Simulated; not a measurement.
Computed results, one entry a study.

## MgFe2Sn2, from a guessed structure to a relaxed one

The structure is tetragonal, space group I4/mmm (No. 139). The conventional cell has a = 3.784 Å, b = 3.784 Å, c = 12.840 Å, α = 90.00°, β = 90.00°, γ = 90.00°. Nearest to Sn lie 4 Fe at 2.59 Å and 1 Sn at 2.90 Å and 4 Mg at 3.04 Å. Fe has 4 Sn at 2.59 Å and 4 Fe at 2.68 Å nearest. Nearest to Mg lie 8 Sn at 3.04 Å. Farther neighbours are not listed.

```
Sn Fe Mg
1.0
    -1.89199    1.89199    6.41996
     1.89199   -1.89199    6.41996
     1.89199    1.89199   -6.41996
Sn Fe Mg
2 2 1
Direct
  0.61274 0.61274 0.00000
  0.38726 0.38726 0.00000
  0.25000 0.75000 0.50000
  0.75000 0.25000 0.50000
  0.00000 0.00000 0.00000
```

| Quantity | Value |
| --- | --- |
| method | DFT, PBEsol, plane-wave PAW, files of the set soft_1, scalar-relativistic, ferromagnetic start, cell and ions relaxed at zero pressure; PAW set soft_1 (and 1 further level or step) |
| program | unnamed code |
| settings of one run | cutoff 420 eV, 9×9×9 k-mesh, Fermi-Dirac occupations, smearing width 0.05 eV, collinear spin, PAW set soft 1, starting moments 0 0 3 3 0 μB |
| cost | 2 runs, 4 min in all on 4 threads of Arm Neoverse V1, shared host (the runs of this entry) |
| notes | The run is spin-polarised, with a total moment of 4.35 μB a cell (absolute 4.88). Bands cross the Fermi level, so it is a metal or semimetal at this level. |
| space group, relaxed | I4/mmm |
| conventional cell | a = 3.784, b = 3.784, c = 12.840 Å; α = 90.0°, β = 90.0°, γ = 90.0° |
| volume per atom | 18.38 Å³ (guess 17.26) |
| total moment | 4.35 μB in the cell of 5 atoms |

MgFe2Sn2 relaxes to I4/mmm with a = 3.784, b = 3.784 and c = 12.840 Å. The guessed volume was 6 % too small.

[Logs are printed without paths, hosts, clocks, repeated set-up lines and the standing remarks that a program may print on its own settings, such as how far it seeks lower states.]

[Hosts, paths, dates, database ids (printed as entryN), source tags and the programs' standing remarks are cut or masked in the printed files.]
